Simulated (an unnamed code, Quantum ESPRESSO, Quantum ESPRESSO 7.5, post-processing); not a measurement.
# Rh(100), 5 layers, one monolayer of Se on top sites: vacuum level and surface dipole

Wanted: work functions and the surface dipole of Rh(100), 5 layers, one monolayer of Se on top sites at several levels.

Program: Quantum ESPRESSO 7.5. Level of theory: plane-wave DFT, PBE, GBRV ultrasoft pseudopotentials (geometry and cross-check by the unnamed code with PAW datasets; geometry under PBE). Results are calculated unless marked as measured.

Most raw output is cut from this account.

## 1. Set-up

The cell holds 6 atoms: 5 Rh and 1 Se. Cell: a = 2.687 Å, b = 2.687 Å, c = 26.600 Å, α = 90.0°, β = 90.0°, γ = 90.0°. It derives from Rh. Vacuum lies along c.

## 2. Relaxation with the unnamed code

The geometry comes first, from a plane-wave PAW code, so that the later runs on this slab share one structure.

The input, input.yaml:

```yaml
crystal:
  lattice:
    - [2.6870057685, 0.0, 0.0]
    - [0.0, 2.6870057685, 0.0]
    - [0.0, 0.0, 26.6]
  atoms:
    - { symbol: Rh, position: [0.0, 0.0, 0.3120300752] }
    - { symbol: Rh, position: [0.5, 0.5, 0.3834586466] }
    - { symbol: Rh, position: [0.0, 0.0, 0.454887218] }
    - { symbol: Rh, position: [0.5, 0.5, 0.5263157895] }
    - { symbol: Rh, position: [0.0, 0.0, 0.5977443609] }
    - { symbol: Se, position: [0.0, 0.0, 0.6962406015] }
kpoints:
  mp_grid: { grid: [10, 10, 1] }
hamiltonian:
  xc: pbe
scf:
  occupations: { method: fermi_dirac, width: 0.1 }
  convergence: { dr2_threshold: 1.0e-08 }
efield:
  axis: 3
  dipole_correction: true
  ramp_position: 0.97
  ramp_width: 0.04
relax:
  f_tol: 0.01
  constraints: [{ sites: [0, 1, 2] }]
output:
  write_potential: true
  write_density: true
  volumetric_format: npy
```

The run is started by

```
> dft run input.yaml --threads 4 --pin off --max-ram 8192MiB --backend cpu --events-out ev --progress --plain --runs-dir out
```

Elapsed: 26 s, on 4 threads of Arm Neoverse V2, shared host; peak memory 0.62 GiB; 1.7 min of CPU time.

Step by step:

| step | energy less that of the first step (eV) | largest force component (eV/Å) |
| --- | --- | --- |
| 1 | 0.0000 | 0.9079 |
| 2 | -0.1104 | 0.4371 |
| 3 | -0.1250 | 0.0292 |
| 4 | -0.1251 | 0.0039 |

The atoms that moved most (Å):

| atom | dx | dy | dz | length |
| --- | --- | --- | --- | --- |
| Se6 | 0.000 | 0.000 | -0.154 | 0.154 |
| Rh5 | 0.000 | 0.000 | 0.059 | 0.059 |
| Rh4 | 0.000 | 0.000 | 0.048 | 0.048 |

Final coordinates:

```xyz
6
Lattice="2.6870 0.0000 0.0000 0.0000 2.6870 0.0000 0.0000 0.0000 26.6000" Properties=species:S:1:pos:R:3
Rh    0.0000    0.0000    8.3000
Rh    1.3435    1.3435   10.2000
Rh    0.0000    0.0000   12.1000
Rh    1.3435    1.3435   14.0485
Rh    0.0000    0.0000   15.9588
Se    0.0000    0.0000   18.3656
```

The relaxation lowers the energy by 21 meV an atom. Held were the atoms numbered 1, 2 and 3; the forces quoted are those on the free ones.

Read from the output:

| Property | Result |
| --- | --- |
| free energy | -37482.3506 eV |
| energy at zero smearing | -37482.2147 eV |
| smearing term TS | 0.2720 eV |
| Fermi energy | 6.688 eV |
| symmetry operations | 8 |
| work function of the upper face | 4.252 eV |
| work function of the lower face | 5.072 eV |
| dipole along the normal | 0.03269 e·Å |

## 3. Ground state

A dipole correction (tefield, dipfield, eamp = 0) lets each face keep its own vacuum level; its ramp sits in the vacuum at emaxpos, and symmetry is switched off.

Level of this step: plane-wave DFT, PBE, GBRV ultrasoft pseudopotentials (Quantum ESPRESSO 7.5).

The input, scf.in:

```
&control
  prefix = 'scf'
  outdir = './out'
  pseudo_dir = './pseudo'
  calculation = 'scf'
  tprnfor = .true.
  tefield = .true.
  dipfield = .true.
/
&system
  ibrav = 0
  nat = 6
  ntyp = 2
  ecutwfc = 40
  ecutrho = 200
  occupations = 'smearing'
  smearing = 'mv'
  degauss = 0.02
  edir = 3
  emaxpos = 0.97
  eopreg = 0.04
  eamp = 0.0
/
&electrons
  conv_thr = 1e-07
  mixing_beta = 0.4
  electron_maxstep = 120
  mixing_mode = 'local-TF'
/
ATOMIC_SPECIES
  Rh  102.9055  rh_pbe_v1.4.uspp.F.UPF
  Se  78.9710  se_pbe_v1.uspp.F.UPF
CELL_PARAMETERS angstrom
  2.68700576850000 0.00000000000000 0.00000000000000
  0.00000000000000 2.68700576850000 0.00000000000000
  0.00000000000000 0.00000000000000 26.60000000000000
ATOMIC_POSITIONS crystal
  Rh  0.000000000000 0.000000000000 0.312030075200
  Rh  0.500000000000 0.500000000000 0.383458646600
  Rh  0.000000000000 0.000000000000 0.454887218000
  Rh  0.500000000000 0.500000000000 0.528138727010
  Rh  0.000000000000 0.000000000000 0.599954248226
  Se  0.000000000000 0.000000000000 0.690437809363
K_POINTS automatic
  10 10 1 0 0 0
```

The run is started by

```
> OMP_NUM_THREADS=1 mpirun -n 4 pw.x -nk 4 -in scf.in > scf.out
```

The run ended without convergence. The estimated SCF accuracy went from 1.48e+03 Ry in the first cycle kept to 4.3e-07 Ry at best and 4.3e-07 Ry in the last.

More iterations help only where the error still falls; otherwise the mixing, the start or the set-up has to change.

## 4. Self-consistent run: open boundaries by the effective screening medium

The effective screening medium with bc1 puts vacuum on both sides and removes the images along the normal. The slab must sit about z = 0, symmetry is kept, and the .esm1 file holds the planar potential.

The input, esm.in:

```
&control
  prefix = 'esm'
  outdir = './out'
  pseudo_dir = './pseudo'
  calculation = 'scf'
  tprnfor = .true.
/
&system
  ibrav = 0
  nat = 6
  ntyp = 2
  ecutwfc = 40
  ecutrho = 200
  occupations = 'smearing'
  smearing = 'mv'
  degauss = 0.02
  assume_isolated = 'esm'
  esm_bc = 'bc1'
/
&electrons
  conv_thr = 1e-07
  mixing_beta = 0.4
  electron_maxstep = 120
  mixing_mode = 'local-TF'
/
ATOMIC_SPECIES
  Rh  102.9055  rh_pbe_v1.4.uspp.F.UPF
  Se  78.9710  se_pbe_v1.uspp.F.UPF
CELL_PARAMETERS angstrom
  2.68700576850000 0.00000000000000 0.00000000000000
  0.00000000000000 2.68700576850000 0.00000000000000
  0.00000000000000 0.00000000000000 26.60000000000000
ATOMIC_POSITIONS crystal
  Rh  0.000000000000 0.000000000000 -0.189203867081
  Rh  0.500000000000 0.500000000000 -0.117775295681
  Rh  0.000000000000 0.000000000000 -0.046346724281
  Rh  0.500000000000 0.500000000000 0.026904784729
  Rh  0.000000000000 0.000000000000 0.098720305945
  Se  0.000000000000 0.000000000000 0.189203867081
K_POINTS automatic
  10 10 1 0 0 0
```

The run is started by

```
> OMP_NUM_THREADS=1 mpirun -n 4 pw.x -nk 4 -in esm.in > esm.out
```

Numbers from this step:

| Quantity | Value |
| --- | --- |
| free energy | -12238.4776 eV |
| Fermi energy | -4.662 eV |
| vacuum line at the lower end of the cell, over the Fermi level | 5.065 eV |
| vacuum line at the upper end of the cell, over the Fermi level | 4.259 eV |

The potential energy, planar mean oscillates, so the rows of the table below give means over windows of 1.94 Å about each position, cut where the curve ends. Its maxima inside the range that stand out by 2 % of the span (Å: eV): -4.1: -3.03, -2.2: -3.38, -0.2: -2.72, 1.7: -3.14, 3.9: 1.16. Its minima: -5.0: -15.6, -3.1: -16.0, -1.2: -16.0, 0.7: -15.9, 2.7: -15.7, 5.0: -23.1.

Electrostatic potential energy of an electron; zero at the Fermi level. Table of potential energy, planar mean by z; means over each step:

| z (Å) | potential energy, planar mean (eV) |
| --- | --- |
| -12.33 | 5.07 |
| -10.39 | 5.07 |
| -8.45 | 5.05 |
| -6.51 | 2.18 |
| -4.57 | -9.61 |
| -2.63 | -9.97 |
| -0.69 | -9.62 |
| 1.25 | -9.84 |
| 3.19 | -7.16 |
| 5.13 | -11.5 |
| 7.07 | 3.80 |
| 9.01 | 4.26 |
| 10.95 | 4.26 |
| 12.89 | 4.26 |

The vacuum levels are read from the outermost 0.7 Å of the cell on either side.

The run needed 53 iterations to bring the estimated error under 1e-07 Ry; the largest force on any atom, held or free, is 0.57 eV/Å.

## 5. SCF with pw.x: PBE, SPMS norm-conserving

The geometry stays; functional or pseudopotentials change.

Level of this step: plane-wave DFT, PBE, SPMS norm-conserving pseudopotentials (Quantum ESPRESSO 7.5).

spms-pbe.in, as its differences from the input of step 4:

```diff
@@ -1,3 +1,3 @@
 &control
-  prefix = 'esm'
+  prefix = 'spms-pbe'
   outdir = './out'
@@ -11,4 +11,4 @@
   ntyp = 2
-  ecutwfc = 40
-  ecutrho = 200
+  ecutwfc = 60
+  ecutrho = 240
   occupations = 'smearing'
@@ -26,4 +26,4 @@
 ATOMIC_SPECIES
-  Rh  102.9055  rh_pbe_v1.4.uspp.F.UPF
-  Se  78.9710  se_pbe_v1.uspp.F.UPF
+  Rh  102.9055  45_Rh_17_1.9_2.4_pbe_n_v1.0.upf
+  Se  78.9710  34_Se_16_1.9_2.1_pbe_n_v1.0.upf
 CELL_PARAMETERS angstrom
```

The run is started by

```
> OMP_NUM_THREADS=1 mpirun -n 4 pw.x -nk 4 -in spms-pbe.in > spms-pbe.out
```

Numbers from this step:

| Item | Value |
| --- | --- |
| free energy | -18963.8333 eV |
| Fermi energy | -4.671 eV |
| vacuum line at the lower end of the cell, over the Fermi level | 5.079 eV |
| vacuum line at the upper end of the cell, over the Fermi level | 4.264 eV |

The potential energy, planar mean oscillates, so the rows of the table below give means over windows of 1.96 Å about each position, cut where the curve ends. Its maxima inside the range that stand out by 2 % of the span (Å: eV): -4.0: -2.92, -2.2: -3.25, -0.2: -2.62, 1.7: -3.00, 3.8: 1.20. Its minima: -5.0: -40.7, -3.1: -40.8, -1.3: -40.8, 0.7: -41.1, 2.7: -40.8, 5.0: -14.9.

Electrostatic potential energy of an electron; zero at the Fermi level. The potential energy, planar mean by z; means over each step:

| z (Å) | potential energy, planar mean (eV) |
| --- | --- |
| -12.32 | 5.08 |
| -10.36 | 5.08 |
| -8.40 | 5.06 |
| -6.44 | 1.33 |
| -4.48 | -18.0 |
| -2.52 | -18.5 |
| -0.56 | -17.8 |
| 1.40 | -18.4 |
| 3.36 | -13.1 |
| 5.32 | -7.56 |
| 7.28 | 4.02 |
| 9.24 | 4.26 |
| 11.20 | 4.26 |
| 13.16 | 4.26 |

The upper face goes from 4.259 eV (PBE, GBRV) to 4.264 eV, a change of +0.005 eV.

## 6. Self-consistent run: LDA, GBRV ultrasoft

Level of this step: plane-wave DFT, LDA, GBRV ultrasoft pseudopotentials (Quantum ESPRESSO 7.5).

gbrv-lda.in, as its differences from the input of step 5:

```diff
@@ -1,3 +1,3 @@
 &control
-  prefix = 'spms-pbe'
+  prefix = 'gbrv-lda'
   outdir = './out'
@@ -11,4 +11,4 @@
   ntyp = 2
-  ecutwfc = 60
-  ecutrho = 240
+  ecutwfc = 40
+  ecutrho = 200
   occupations = 'smearing'
@@ -26,4 +26,4 @@
 ATOMIC_SPECIES
-  Rh  102.9055  45_Rh_17_1.9_2.4_pbe_n_v1.0.upf
-  Se  78.9710  34_Se_16_1.9_2.1_pbe_n_v1.0.upf
+  Rh  102.9055  rh_lda_v1.4.uspp.F.UPF
+  Se  78.9710  se_lda_v1.uspp.F.UPF
 CELL_PARAMETERS angstrom
```

The run is started by

```
> OMP_NUM_THREADS=1 mpirun -n 4 pw.x -nk 4 -in gbrv-lda.in > gbrv-lda.out
```

This step gave:

* free energy: -12242.1260 eV
* Fermi energy: -5.003 eV
* vacuum line at the lower end of the cell, over the Fermi level: 5.468 eV
* vacuum line at the upper end of the cell, over the Fermi level: 4.539 eV

The potential energy, planar mean oscillates, so the rows of the table below give means over windows of 1.94 Å about each position, cut where the curve ends. Its maxima inside the range that stand out by 2 % of the span (Å: eV): -4.1: -2.68, -2.2: -3.03, -0.2: -2.37, 1.7: -2.78, 3.9: 1.48. Its minima: -5.0: -15.4, -3.1: -15.7, -1.2: -15.7, 0.7: -15.7, 2.7: -15.5, 5.0: -23.3.

Electrostatic potential energy of an electron; zero at the Fermi level. Potential energy, planar mean against z; means over each step:

z (Å), potential energy, planar mean (eV) and a bar from the least value:
```
   -12.33        5.5 ##############################
   -10.39        5.5 ##############################
    -8.45        5.5 ##############################
    -6.51        2.6 #########################
    -4.57       -9.3 ####
    -2.63       -9.7 ###
    -0.69       -9.3 ####
     1.25       -9.6 ###
     3.19       -6.9 ########
     5.13      -11.4 
     7.07        4.1 ############################
     9.01        4.5 ############################
    10.95        4.5 ############################
    12.89        4.5 ############################
```

The upper face goes from 4.259 eV (PBE, GBRV) to 4.539 eV, a change of +0.280 eV.

## 7. Self-consistent run: PBE, SSSP efficiency

Level of this step: plane-wave DFT, PBE, SSSP efficiency pseudopotentials (Quantum ESPRESSO 7.5).

sssp-pbe.in, as its differences from the input of step 6:

```diff
@@ -1,3 +1,3 @@
 &control
-  prefix = 'gbrv-lda'
+  prefix = 'sssp-pbe'
   outdir = './out'
@@ -11,4 +11,4 @@
   ntyp = 2
-  ecutwfc = 40
-  ecutrho = 200
+  ecutwfc = 45
+  ecutrho = 360
   occupations = 'smearing'
@@ -26,4 +26,4 @@
 ATOMIC_SPECIES
-  Rh  102.9055  rh_lda_v1.4.uspp.F.UPF
-  Se  78.9710  se_lda_v1.uspp.F.UPF
+  Rh  102.9055  Rh_ONCV_PBE-1.0.oncvpsp.upf
+  Se  78.9710  Se_pbe_v1.uspp.F.UPF
 CELL_PARAMETERS angstrom
```

The run is started by

```
> OMP_NUM_THREADS=1 mpirun -n 4 pw.x -nk 4 -in sssp-pbe.in > sssp-pbe.out
```

Numbers from this step:

| Quantity | Value |
| --- | --- |
| free energy | -15349.0937 eV |
| Fermi energy | -4.660 eV |
| vacuum line at the lower end of the cell, over the Fermi level | 5.074 eV |
| vacuum line at the upper end of the cell, over the Fermi level | 4.246 eV |

Electrostatic potential energy of an electron; zero at the Fermi level. Table of potential energy, planar mean by z:

| z (Å) | potential energy, planar mean (eV) |
| --- | --- |
| -13.0 | 5.07 |
| -12.5 | 5.07 |
| -12.0 | 5.07 |
| -11.5 | 5.07 |
| -11.0 | 5.07 |
| -10.5 | 5.07 |
| -10.0 | 5.07 |
| -9.5 | 5.07 |
| -9.0 | 5.07 |
| -8.5 | 5.07 |
| -8.0 | 5.05 |
| -7.5 | 4.99 |
| -7.0 | 4.77 |
| -6.5 | 3.95 |
| -6.0 | 0.718 |
| -5.5 | -12.5 |
| -5.0 | -28.0 |
| -4.5 | -10.0 |
| -4.0 | -3.11 |
| -3.5 | -17.6 |
| -3.0 | -26.8 |
| -2.5 | -7.26 |
| -2.0 | -4.37 |
| -1.5 | -22.4 |
| -1.0 | -23.5 |
| -0.5 | -4.53 |
| 0.0 | -4.88 |
| 0.5 | -24.2 |
| 1.0 | -21.6 |
| 1.5 | -4.06 |
| 2.0 | -6.91 |
| 2.5 | -26.8 |
| 3.0 | -16.8 |
| 3.5 | -0.905 |
| 4.0 | 0.608 |
| 4.5 | -9.84 |
| 5.0 | -23.1 |
| 5.5 | -12.1 |
| 6.0 | 0.454 |
| 6.5 | 3.45 |
| 7.0 | 4.08 |
| 7.5 | 4.21 |
| 8.0 | 4.24 |
| 8.5 | 4.24 |
| 9.0 | 4.25 |
| 9.5 | 4.25 |
| 10.0 | 4.25 |
| 10.5 | 4.25 |
| 11.0 | 4.25 |
| 11.5 | 4.25 |
| 12.0 | 4.25 |
| 12.5 | 4.25 |
| 13.0 | 4.25 |

The upper face goes from 4.259 eV (PBE, GBRV) to 4.246 eV, a change of -0.013 eV.

## 8. Self-consistent run: no dipole correction

What happens without any correction? The same slab is run as a plain periodic cell.

Level of this step: plane-wave DFT, PBE, GBRV ultrasoft pseudopotentials (Quantum ESPRESSO 7.5).

The input, nodip.in:

```
&control
  prefix = 'nodip'
  outdir = './out'
  pseudo_dir = './pseudo'
  calculation = 'scf'
  tprnfor = .true.
/
&system
  ibrav = 0
  nat = 6
  ntyp = 2
  ecutwfc = 40
  ecutrho = 200
  occupations = 'smearing'
  smearing = 'mv'
  degauss = 0.02
/
&electrons
  conv_thr = 1e-07
  mixing_beta = 0.4
  electron_maxstep = 120
  mixing_mode = 'local-TF'
/
ATOMIC_SPECIES
  Rh  102.9055  rh_pbe_v1.4.uspp.F.UPF
  Se  78.9710  se_pbe_v1.uspp.F.UPF
CELL_PARAMETERS angstrom
  2.68700576850000 0.00000000000000 0.00000000000000
  0.00000000000000 2.68700576850000 0.00000000000000
  0.00000000000000 0.00000000000000 26.60000000000000
ATOMIC_POSITIONS crystal
  Rh  0.000000000000 0.000000000000 0.312030075200
  Rh  0.500000000000 0.500000000000 0.383458646600
  Rh  0.000000000000 0.000000000000 0.454887218000
  Rh  0.500000000000 0.500000000000 0.528138727010
  Rh  0.000000000000 0.000000000000 0.599954248226
  Se  0.000000000000 0.000000000000 0.690437809363
K_POINTS automatic
  10 10 1 0 0 0
```

The run is started by

```
> OMP_NUM_THREADS=1 mpirun -n 4 pw.x -nk 4 -in nodip.in > nodip.out
```

## 9. Potential by pp.x

The vacuum level is read from the electrostatic potential (plot_num = 11), averaged over planes.

The input, nodip.pot.in:

```
&inputpp
  prefix = 'nodip'
  outdir = './out'
  filplot = 'nodip.pot.dat'
  plot_num = 11
/
```

The run is started by

```
> OMP_NUM_THREADS=1 mpirun -n 4 pp.x -in nodip.pot.in > nodip.pot.out
```

The potential energy, planar mean oscillates, so the rows of the table below give means over windows of 1.94 Å about each position, cut where the curve ends. Its maxima inside the range that stand out by 2 % of the span (Å: eV): 9.2: -3.12, 11.2: -3.41, 13.1: -2.65, 15.0: -3.23, 17.2: 1.20. Its minima: 8.3: -15.6, 10.2: -16.0, 12.1: -16.0, 14.1: -16.0, 16.0: -15.8, 18.4: -23.1.

Electrostatic potential energy of an electron; zero at the Fermi level. Potential energy, planar mean against z; means over each step:

| z (Å) | potential energy, planar mean (eV) |
| --- | --- |
| 0.97 | 4.73 |
| 2.91 | 4.85 |
| 4.85 | 4.95 |
| 6.79 | 2.39 |
| 8.73 | -9.57 |
| 10.67 | -9.95 |
| 12.61 | -9.63 |
| 14.55 | -9.83 |
| 16.49 | -7.34 |
| 18.43 | -11.5 |
| 20.37 | 3.79 |
| 22.31 | 4.41 |
| 24.25 | 4.53 |
| 26.19 | 4.63 |

The vacuum now slopes by 60 meV/Å: the images' field stands in it, and it also polarises the slab.

## 10. All levels side by side

All levels:

| level | upper face (eV) | lower face (eV) | dipole (e Å) | CPU time (s) |
| --- | --- | --- | --- | --- |
| QE PBE GBRV, ESM bc1 | 4.259 | 5.065 | - | - |
| QE PBE SPMS norm-conserving, ESM bc1 | 4.264 | 5.079 | - | - |
| QE LDA GBRV ultrasoft, ESM bc1 | 4.539 | 5.468 | - | - |
| QE PBE SSSP efficiency, ESM bc1 | 4.246 | 5.074 | - | - |
| QE PBE GBRV, periodic uncorrected (sloping vacuum, so no single level) | 4.507 | 4.827 | - | - |
| unnamed-code PBE PAW, sawtooth (time of the whole relaxation) | 4.252 | 5.072 | 0.03269 | 101.3 |

The times are CPU seconds on a shared host.

## 11. SCF with pw.x, with smearing = gaussian and degauss = 0.01

A sensitivity test on the input.

esm.w0.in, as its differences from the input of step 4:

```diff
@@ -1,3 +1,3 @@
 &control
-  prefix = 'esm'
+  prefix = 'esm.w0'
   outdir = './out'
@@ -14,4 +14,4 @@
   occupations = 'smearing'
-  smearing = 'mv'
-  degauss = 0.02
+  smearing = 'gaussian'
+  degauss = 0.01
   assume_isolated = 'esm'
```

The run is started by

```
> OMP_NUM_THREADS=1 mpirun -n 4 pw.x -nk 4 -in esm.w0.in > esm.w0.out
```

Beside the run it was changed from:

| quantity | this run | unchanged run | difference |
| --- | --- | --- | --- |
| vacuum line at the upper end of the cell, over the Fermi level (eV) | 4.258 | 4.259 | -3.2e-4 |
| vacuum line at the lower end of the cell, over the Fermi level (eV) | 5.102 | 5.065 | 0.036 |
| free energy (eV) | -12238.51 | -12238.48 | -0.037 |
| SCF iterations | 48 | 53 |  |

The free energy moves by -6.2 meV an atom.

The free energy holds the smearing's entropy term, so it moves with degauss by construction.

Levels move by up to 36 meV, a modest change.

## 12. Summary of results

```
covered face by ESM    : 4.26 eV
covered face by the unnamed code : 4.25 eV
```

In words: At the first level (PBE, GBRV ultrasoft) the work function comes to 4.26 eV on the upper face and 5.07 eV on the lower. Over the levels tried, the uncorrected run apart, the upper face spans 4.25 eV (QE PBE SSSP efficiency, ESM bc1) to 4.54 eV (QE LDA GBRV ultrasoft, ESM bc1). Without a correction the vacuum potential slopes by 60 meV/Å, so no single vacuum level can be read. The unnamed code ran with Fermi-Dirac smearing of 0.1 eV against cold smearing of 0.02 Ry, which alone can move a level by some tens of meV. With 10×10 points and so few layers the values hold to some 0.05 to 0.1 eV. The slab is cut at a tabulated measured bulk lattice constant, given to two decimals. A full 1×1 monolayer may not be the stable structure at this coverage.

[Logs are printed without paths, hosts, clocks, repeated set-up lines and the standing remarks that a program may print on its own settings, such as how far it seeks lower states.]

[Hosts, paths, dates, database ids (printed as entryN), source tags and the programs' standing remarks are cut or masked in the printed files.]

[Maps of the electrostatic potential energy from the unnamed code leave out the sawtooth potential of an applied field or a dipole correction, so their vacuum need not be flat; planar profiles and work functions include it.]
